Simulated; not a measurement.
Computed results, one entry a study.

```
! title: VSi2As4 monolayer in a perpendicular field
! method: plane-wave DFT, PBEsol-D3(BJ), built-in PAW (and 3 further levels or steps)
! program: unnamed code
! settings of one run: cutoff 420 eV, 18×18×1 k-mesh, smearing width 0.05 eV, collinear spin, 1 layers, stack VSi2As4 monolayer, PAW set soft 2, starting moments 0 0.01 -0.03 0.74 -0.03 0.01 0 μB
! cost: 11 runs, 18 min in all on 4 threads of Arm Neoverse V1, shared host (the runs of this entry)
! notes: The run is spin-polarised, with a total moment of 0.87 μB a cell (absolute 1.07). The program’s warnings: xc potential rough in thin density. Spin-orbit coupling is left out. The outer anions sit over the metal atoms, one of several polytypes of such layers and not the lowest for every compound.
! gap without field: none
! work function, upper face: 5.06 eV
! equivalent conductor thickness, atoms held: 11.9 Å
! equivalent conductor thickness, atoms relaxed: 11.9 Å
CELL_PARAMETERS angstrom
3.53360 0.00000 0.00000
-1.76680 3.06019 0.00000
0.00000 0.00000 27.77848
ATOMIC_POSITIONS crystal
As 0.00000 0.00000 0.32399
Si 0.33333 0.66667 0.36466
As 0.33333 0.66667 0.44864
V 0.00000 0.00000 0.50000
As 0.33333 0.66667 0.55136
Si 0.33333 0.66667 0.63534
As 0.00000 0.00000 0.67601
```

[Logs are printed without paths, hosts, clocks, repeated set-up lines and the standing remarks that a program may print on its own settings, such as how far it seeks lower states.]

[Hosts, paths, dates, database ids (printed as entryN), source tags and the programs' standing remarks are cut or masked in the printed files.]

[Maps of the electrostatic potential energy from the program leave out the sawtooth potential of an applied field or a dipole correction, so their vacuum need not be flat; planar profiles and work functions include it.]
